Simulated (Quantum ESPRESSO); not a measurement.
# Thickness dependence of 2H-WSSe, part 2 of 8

Wanted: polarisability and band edges of 2H-WSSe, layer by layer.

Quantum ESPRESSO 7.5; plane-wave DFT, PBE, GBRV ultrasoft pseudopotentials.

So far. Step 2 (Relaxing cell and ions, 1 layer):  The last row is no step: it is a fresh SCF in the final cell with a new plane-wave basis, +1 meV from the row before.

### 3. SCF with pw.x, 1 layer: no field

The zero-field run is the reference. tefield and dipfield are on already, so that all runs share k-points and boundary.

Level of this step: plane-wave DFT, PBE, GBRV ultrasoft pseudopotentials (Quantum ESPRESSO 7.5).

The input, n1.f0.in:

```
&control
  prefix = 'n1.f0'
  outdir = './out'
  pseudo_dir = './pseudo'
  calculation = 'scf'
  tprnfor = .true.
  tefield = .true.
  dipfield = .true.
/
&system
  ibrav = 0
  nat = 3
  ntyp = 3
  ecutwfc = 40
  ecutrho = 200
  occupations = 'smearing'
  smearing = 'fd'
  degauss = 0.004
  edir = 3
  emaxpos = 0.97
  eopreg = 0.04
  eamp = 0.0
  nbnd = 17
/
&electrons
  conv_thr = 1e-09
  mixing_beta = 0.4
  electron_maxstep = 120
  mixing_mode = 'plain'
/
ATOMIC_SPECIES
  Se  78.9710  se_pbe_v1.uspp.F.UPF
  W   183.8400  w_pbe_v1.2.uspp.F.UPF
  S   32.0600  s_pbe_v1.4.uspp.F.UPF
CELL_PARAMETERS angstrom
  3.22149388500000 0.00000000000000 0.00000000000000
  -1.61074694300000 2.78989554300000 0.00000000000000
  0.00000000000000 0.00000000000000 20.60481280800000
ATOMIC_POSITIONS crystal
  Se  0.333333333300 0.666666666700 0.421149790100
  W   0.000000000000 0.000000000000 0.504593355600
  S   0.333333333300 0.666666666700 0.579513564500
K_POINTS automatic
  12 12 1 0 0 0
```

On the command line:

```
OMP_NUM_THREADS=1 mpirun -n 4 pw.x -nk 4 -in n1.f0.in > n1.f0.out
```

Log:

```text
[banner, memory and clock lines left out]
Program PWSCF v.7.5 starts
[citation notice left out]

[...]
bravais-lattice index     =            0
     lattice parameter (alat)  =       6.0877  a.u.
     unit-cell volume          =    1249.7137 (a.u.)^3
     number of atoms/cell      =            3
     number of atomic types    =            3
     number of electrons       =        26.00
     number of Kohn-Sham states=           17
     kinetic-energy cutoff     =      40.0000  Ry
     charge density cutoff     =     200.0000  Ry
     scf convergence threshold =      1.0E-09
     mixing beta               =       0.4000
     number of iterations used =            8  plain     mixing
     Exchange-correlation=  SLA  PW   PBX  PBC
                           (   1   4   3   4   0   0   0)

[...]
PseudoPot. # 1 for Se read from file:
     ./pseudo/se_pbe_v1.uspp.F.UPF
     Pseudo is Ultrasoft + core correction, Zval =  6.0
     Generated by new atomic code, or converted to UPF format
     Using radial grid of  877 points,  6 beta functions with:
                l(1) =   0
                l(2) =   0
                l(3) =   1
                l(4) =   1
                l(5) =   2
                l(6) =   2
     Q(r) pseudized with  8 coefficients,  rinner =    1.300   1.300   1.300
                                                       1.300   1.300

     PseudoPot. # 2 for W  read from file:
     ./pseudo/w_pbe_v1.2.uspp.F.UPF
     Pseudo is Ultrasoft + core correction, Zval = 14.0
     Generated by new atomic code, or converted to UPF format
     Using radial grid of  923 points,  8 beta functions with:
                l(1) =   0
                l(2) =   0
                l(3) =   0
                l(4) =   1
                l(5) =   1
                l(6) =   2
                l(7) =   2
                l(8) =   3
     Q(r) pseudized with  6 coefficients,  rinner =    1.350   1.350   1.350
                                                       1.350   1.350   1.350
                                                       1.350

     PseudoPot. # 3 for S  read from file:
     ./pseudo/s_pbe_v1.4.uspp.F.UPF
     Pseudo is Ultrasoft + core correction, Zval =  6.0
     Generated by new atomic code, or converted to UPF format
     Using radial grid of  907 points,  6 beta functions with:
                l(1) =   0
                l(2) =   0
                l(3) =   1
                l(4) =   1
                l(5) =   2
                l(6) =   2
     Q(r) pseudized with  8 coefficients,  rinner =    1.300   1.300   1.300
                                                       1.300   1.300

     atomic species   valence    mass     pseudopotential
     Se                6.00    78.97100     Se( 1.00)
     W                14.00   183.84000     W ( 1.00)
     S                 6.00    32.06000     S ( 1.00)

     No symmetry found

[...]
number of k points=    74  Fermi-Dirac smearing, width (Ry)=  0.0040
[...]
Dense  grid:    59797 G-vectors     FFT dimensions: (  27,  27, 180)

     Smooth grid:    42769 G-vectors     FFT dimensions: (  25,  25, 160)

     Initial potential from superposition of free atoms

     starting charge      25.8996, renormalised to      26.0000

     negative rho (up, down):  6.558E-02 0.000E+00

     Adding external electric field

     Computed dipole along edir(3) :
        Dipole                0.0076 Ry au,          0.0193 Debye
        Dipole field          0.0001 Ry au,

        Potential amp.       -0.0057 Ry
        Total length         37.3800 bohr

     Starting wfcs are   21 randomized atomic wfcs

     per-process dynamical memory:    73.6 Mb

     Self-consistent Calculation

     iteration #  1     ecut=    40.00 Ry     beta= 0.40
     Davidson diagonalization with overlap
     ethr =  1.00E-02,  avg # of iterations =  2.2

     Threshold (ethr) on eigenvalues was too large:
     Diagonalizing with lowered threshold

     Davidson diagonalization with overlap
     ethr =  3.73E-04,  avg # of iterations =  2.0

     negative rho (up, down):  6.648E-02 0.000E+00

     Adding external electric field

     Computed dipole along edir(3) :
        Dipole               -0.3162 Ry au,         -0.8038 Debye
        Dipole field         -0.0032 Ry au,

        Potential amp.        0.2377 Ry
        Total length         37.3800 bohr

     total energy              =    -226.96343250 Ry
     estimated scf accuracy    <       0.11228767 Ry

     iteration #  2     ecut=    40.00 Ry     beta= 0.40
[...]
negative rho (up, down):  6.674E-02 0.000E+00

[...]
Dipole                0.0185 Ry au,          0.0471 Debye
[...]
total energy              =    -226.94348160 Ry
     estimated scf accuracy    <       0.32173119 Ry

     iteration #  3     ecut=    40.00 Ry     beta= 0.40
[...]
negative rho (up, down):  6.769E-02 0.000E+00

[...]
Dipole               -0.0625 Ry au,         -0.1588 Debye
[...]
total energy              =    -226.98325664 Ry
     estimated scf accuracy    <       0.04315520 Ry

     iteration #  4     ecut=    40.00 Ry     beta= 0.40
[...]
negative rho (up, down):  6.811E-02 0.000E+00

[...]
Dipole               -0.0733 Ry au,         -0.1864 Debye
[...]
total energy              =    -226.98635737 Ry
     estimated scf accuracy    <       0.00185526 Ry

     iteration #  5     ecut=    40.00 Ry     beta= 0.40
[...]
negative rho (up, down):  6.852E-02 0.000E+00

[...]
Dipole               -0.0754 Ry au,         -0.1915 Debye
[...]
total energy              =    -226.98667457 Ry
     estimated scf accuracy    <       0.00139587 Ry

     iteration #  6     ecut=    40.00 Ry     beta= 0.40
[...]
negative rho (up, down):  6.857E-02 0.000E+00

[...]
Dipole               -0.0688 Ry au,         -0.1748 Debye
[...]
total energy              =    -226.98677855 Ry
     estimated scf accuracy    <       0.00015592 Ry

[...]
iteration #  9     ecut=    40.00 Ry     beta= 0.40
[...]
negative rho (up, down):  6.850E-02 0.000E+00

[...]
Dipole               -0.0692 Ry au,         -0.1760 Debye
[...]
total energy              =    -226.98682524 Ry
     estimated scf accuracy    <       0.00000007 Ry

     iteration # 10     ecut=    40.00 Ry     beta= 0.40
[...]
negative rho (up, down):  6.850E-02 0.000E+00

[...]
Dipole               -0.0693 Ry au,         -0.1760 Debye
[...]
total energy              =    -226.98682528 Ry
     estimated scf accuracy    <          2.5E-09 Ry

     iteration # 11     ecut=    40.00 Ry     beta= 0.40
[...]
negative rho (up, down):  6.850E-02 0.000E+00

[...]
Dipole               -0.0692 Ry au,         -0.1760 Debye
[...]
total energy              =    -226.98682528 Ry
     estimated scf accuracy    <          2.6E-09 Ry

     iteration # 12     ecut=    40.00 Ry     beta= 0.40
[...]
negative rho (up, down):  6.850E-02 0.000E+00

[...]
Dipole               -0.0693 Ry au,         -0.1762 Debye
[...]
End of self-consistent calculation

          k = 0.0000 0.0000 0.0000 (  5287 PWs)   bands (ev):

   -74.3731 -38.6221 -38.4620 -38.4620 -15.2075 -13.7077  -6.6573  -3.0095
    -3.0095  -2.6746  -1.5718  -1.5718  -0.5186   2.6092   2.6092   2.8556
     2.8556

          k = 0.0000 0.0962 0.0000 (  5327 PWs)   bands (ev):

   -74.3722 -38.6188 -38.4823 -38.4669 -15.0965 -13.6570  -6.5202  -3.3570
    -2.9271  -2.8084  -1.7260  -1.6111  -0.5529   2.4048   2.4952   2.6551
     2.8810

[...]
the Fermi energy is     0.5001 ev

!    total energy              =    -226.98682528 Ry
     estimated scf accuracy    <          2.1E-10 Ry
     smearing contrib. (-TS)   =      -0.00000000 Ry
     internal energy E=F+TS    =    -226.98682528 Ry

     The total energy is F=E-TS. E is the sum of the following terms:
     one-electron contribution =   -1114.09468389 Ry
     hartree contribution      =     557.04891486 Ry
     xc contribution           =     -79.47146759 Ry
     ewald contribution        =     409.53036305 Ry
     electric field correction =       0.00004830 Ry

     convergence has been achieved in  12 iterations

     negative rho (up, down):  6.850E-02 0.000E+00

     Forces acting on atoms (cartesian axes, Ry/au):

     atom    1 type  1   force =    -0.00000004   -0.00000004   -0.00469005
     atom    2 type  2   force =     0.00000008    0.00000007    0.00025766
     atom    3 type  3   force =    -0.00000005   -0.00000002    0.00443238

     Total force =     0.006458     Total SCF correction =     0.000105

[...]
```

Elapsed: 34 s, on 4 MPI ranks of Arm Neoverse V2, shared host; peak memory 0.59 GiB.

Read from the output:

| Quantity | Value |
| --- | --- |
| free energy | -3088.3131 eV |
| Fermi energy | 0.5001 eV |
| dipole along the normal | -0.03668 e·Å |
| valence top, on the run's zero | -0.3606 eV |
| conduction bottom, on the run's zero | 1.429 eV |
| gap by band count | 1.789 eV |

The run needed 12 iterations to bring the estimated error under 1e-09 Ry; the largest force on any atom, held or free, is 0.12 eV/Å.

### 4. Potential by pp.x, 1 layer

plot_num = 11 writes the bare and Hartree potential. It leaves out exchange and correlation, which fade slowly, so it flattens close to the surface.

The input, n1.f0.pot.in:

```
&inputpp
  prefix = 'n1.f0'
  outdir = './out'
  filplot = 'n1.f0.pot.dat'
  plot_num = 11
/
```

On the command line:

```
OMP_NUM_THREADS=1 mpirun -n 4 pp.x -in n1.f0.pot.in > n1.f0.pot.out
```

Log:

```text
[banner, memory and clock lines left out]
Program POST-PROC v.7.5 starts

          URL

     ./out/n1.f0.save/

     IMPORTANT: XC functional enforced from input :
     Exchange-correlation= PBE
                           (   1   4   3   4   0   0   0)
     Any further DFT definition will be discarded
     Please, verify this is what you really want

     negative rho (up, down):  6.850E-02 0.000E+00

     Adding external electric field

     Computed dipole along edir(3) :
        Dipole               -0.0693 Ry au,         -0.1762 Debye
        Dipole field         -0.0007 Ry au,

        Potential amp.        0.0521 Ry
        Total length         37.3800 bohr

     Calling punch_plot, plot_num =  11

     Adding external electric field

     Computed dipole along edir(3) :
        Dipole               -0.0693 Ry au,         -0.1762 Debye
        Dipole field         -0.0007 Ry au,

        Potential amp.        0.0521 Ry
        Total length         37.3800 bohr

     Writing data to file  n1.f0.pot.dat
     Message from routine chdens:
     namelist plot not found or invalid, exiting
```

Wall time 1.1 s (4 MPI ranks); peak memory 0.14 GiB; 4 s of CPU time.

This step gave:

* slope of the potential above: 4.47e-5 eV/Å
* upper vacuum line continued to the top atoms, over the valence top: 5.757 eV
* slope of the potential below: -4.38e-5 eV/Å
* lower vacuum line continued to the bottom atoms, over the valence top: 5.018 eV
* vacuum level at the upper face over the valence top of the mesh: 5.757 eV
* vacuum level at the lower face over the valence top of the mesh: 5.018 eV

Electrostatic potential energy of an electron, with the sawtooth; zero at the highest filled level of the SCF mesh. The potential energy, planar mean by z:

```tsv
z (Å)	potential energy, planar mean (eV)
0.0	5.20
0.5	5.02
1.0	5.02
1.5	5.02
2.0	5.02
2.5	5.02
3.0	5.02
3.5	5.02
4.0	5.02
4.5	5.02
5.0	5.02
5.5	5.01
6.0	5.00
6.5	4.93
7.0	4.65
7.5	3.34
8.0	-2.43
8.5	-15.5
9.0	-13.2
9.5	-5.27
10.0	-9.71
10.5	-11.6
11.0	-7.74
11.5	-8.59
12.0	-12.7
12.5	-2.61
13.0	3.96
13.5	5.39
14.0	5.68
14.5	5.74
15.0	5.75
15.5	5.76
16.0	5.76
16.5	5.76
17.0	5.76
17.5	5.76
18.0	5.76
18.5	5.76
19.0	5.76
19.5	5.76
20.0	5.73
```

### 5. SCF with pw.x, 1 layer: field 0.1 V/Å

eamp is the field in Hartree atomic units (1 a.u. = 51.42 V/Å). With dipfield on, it is the field in the vacuum beside an isolated sheet. The run starts from the density of the one before.

n1.f1.in, as its differences from the input of step 3:

```diff
@@ -1,3 +1,3 @@
 &control
-  prefix = 'n1.f0'
+  prefix = 'n1.f1'
   outdir = './out'
@@ -21,3 +21,3 @@
   eopreg = 0.04
-  eamp = 0.0
+  eamp = 0.00194469
   nbnd = 17
@@ -29,2 +29,3 @@
   mixing_mode = 'plain'
+  startingpot = 'file'
 /
```

On the command line:

```
cp -r out/n1.f0.save out/n1.f1.save
OMP_NUM_THREADS=1 mpirun -n 4 pw.x -nk 4 -in n1.f1.in > n1.f1.out
```

Log:

```text
[banner, memory and clock lines left out]
Program PWSCF v.7.5 starts
[...]
number of electrons       =        26.00
     number of Kohn-Sham states=           17
     kinetic-energy cutoff     =      40.0000  Ry
     charge density cutoff     =     200.0000  Ry
[...]
number of k points=    74  Fermi-Dirac smearing, width (Ry)=  0.0040
[...]
Dense  grid:    59797 G-vectors     FFT dimensions: (  27,  27, 180)
[...]
The initial density is read from file :
[...]
negative rho (up, down):  6.850E-02 0.000E+00
[...]
Starting wfcs are   21 randomized atomic wfcs
[...]
negative rho (up, down):  6.853E-02 0.000E+00
[...]
estimated scf accuracy    <       0.00870972 Ry
[...]
negative rho (up, down):  6.855E-02 0.000E+00
[...]
estimated scf accuracy    <       0.09907608 Ry
[...]
negative rho (up, down):  6.854E-02 0.000E+00
[...]
estimated scf accuracy    <       0.00008374 Ry
[...]
negative rho (up, down):  6.853E-02 0.000E+00
[...]
estimated scf accuracy    <       0.00001312 Ry
[...]
negative rho (up, down):  6.852E-02 0.000E+00
[...]
estimated scf accuracy    <       0.00000341 Ry
[...]
negative rho (up, down):  6.851E-02 0.000E+00
[...]
estimated scf accuracy    <       0.00000009 Ry
[...]
negative rho (up, down):  6.850E-02 0.000E+00
[...]
estimated scf accuracy    <          7.2E-09 Ry
[...]
negative rho (up, down):  6.849E-02 0.000E+00
[...]
Computed dipole along edir(3) :
        Dipole               -0.0189 Ry au,         -0.0481 Debye
        Dipole field         -0.0002 Ry au,
        E field amplitude [Ha a.u.]:  1.9447E-03
        Potential amp.        0.1596 Ry
        Total length         37.3800 bohr
[...]
the Fermi energy is     0.5077 ev
!    total energy              =    -226.98665382 Ry
     estimated scf accuracy    <          4.7E-10 Ry
     smearing contrib. (-TS)   =      -0.00000000 Ry
     internal energy E=F+TS    =    -226.98665381 Ry
[...]
one-electron contribution =   -1114.07691939 Ry
     hartree contribution      =     557.03110199 Ry
     xc contribution           =     -79.47127660 Ry
     ewald contribution        =     409.53036305 Ry
     electric field correction =       0.00007714 Ry
     convergence has been achieved in   8 iterations
     negative rho (up, down):  6.849E-02 0.000E+00
[...]
Total force =     0.006425     Total SCF correction =     0.000021
[...]
```

Elapsed: 27 s, on 4 MPI ranks; peak memory 0.74 GiB; 1.8 min of CPU time.

Read from the output:

| Property | Result |
| --- | --- |
| free energy | -3088.3108 eV |
| Fermi energy | 0.5077 eV |
| dipole along the normal | -0.01001 e·Å |
| valence top, on the run's zero | -0.3517 eV |
| conduction bottom, on the run's zero | 1.434 eV |
| gap by band count | 1.786 eV |

[end of part 2 of 8]

[Logs are printed without paths, hosts, clocks, repeated set-up lines and the standing remarks that a program may print on its own settings, such as how far it seeks lower states.]

[Hosts, paths, dates, database ids (printed as entryN), source tags and the programs' standing remarks are cut or masked in the printed files.]

[Maps of the electrostatic potential energy from the unnamed code leave out the sawtooth potential of an applied field or a dipole correction, so their vacuum need not be flat; planar profiles and work functions include it.]
